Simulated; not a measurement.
Entries from a set of simulations; values are calculated unless marked as measured.

```xyz
2
Lattice="0.000 3.111 3.111 3.111 0.000 3.111 3.111 3.111 0.000" Properties=species:S:1:pos:R:3 pbc="T T T" subject="Lattice dynamics of SnPb (model cell, started as rocksalt type)" method="DFT PBEsol, scalar-relativistic, plane waves, PAW; PAW set soft_1" program="unnamed code" settings_of_one_run="cutoff 420 eV, 12×12×12 k-mesh, 4×4×4 q-mesh, Methfessel-Paxton occupations, smearing width 0.2 eV, PAW set soft 1" cost="5 runs, 7.3 min in all on 4 threads of Arm Neoverse V1, shared host (the runs of this entry)" notes="The structure was built from a prototype and need not be the compound’s stable phase. The program’s warnings: eigensolver not converged and vibrations at or below zero. With no gap, or one that is small against the smearing, the frequencies hang on the k mesh and the smearing, most of all near Kohn anomalies. Spin-orbit coupling is left out, which can matter for the heavy elements here. The PAW files were made for PBE and serve the other functionals too. A phonon run warned that its eigensolver left some bands unconverged in a pass. The starting cell was built on a prototype and not taken from a measurement, so the phase need not exist. These are harmonic frequencies at zero temperature: anharmonic shifts, linewidths and thermal expansion are left out." space_group_after_relaxation_within_0p01_a="Fm-3m" volume_per_atom="30.1 Å³" electronic_character="no gap on this mesh" highest_optical_mode_at_the_zone_centre_no_lo_to_term="109 cm⁻¹" lowest_optical_zone_centre_mode="109 cm⁻¹" lowest_mode_on_the_q_mesh_acoustic_modes_at_gamma_apart="-25.4 cm⁻¹" highest_frequency_on_the_path_or_at_a_solved_wavevector="113 cm⁻¹" imaginary_modes_on_the_4x4x4_q_mesh="yes"
Pb    0.000    0.000    0.000
Sn    3.111    3.111    3.111
```

[Logs are printed without paths, hosts, clocks, repeated set-up lines and the standing remarks that a program may print on its own settings, such as how far it seeks lower states.]

[Hosts, paths, dates, database ids (printed as entryN), source tags and the programs' standing remarks are cut or masked in the printed files.]
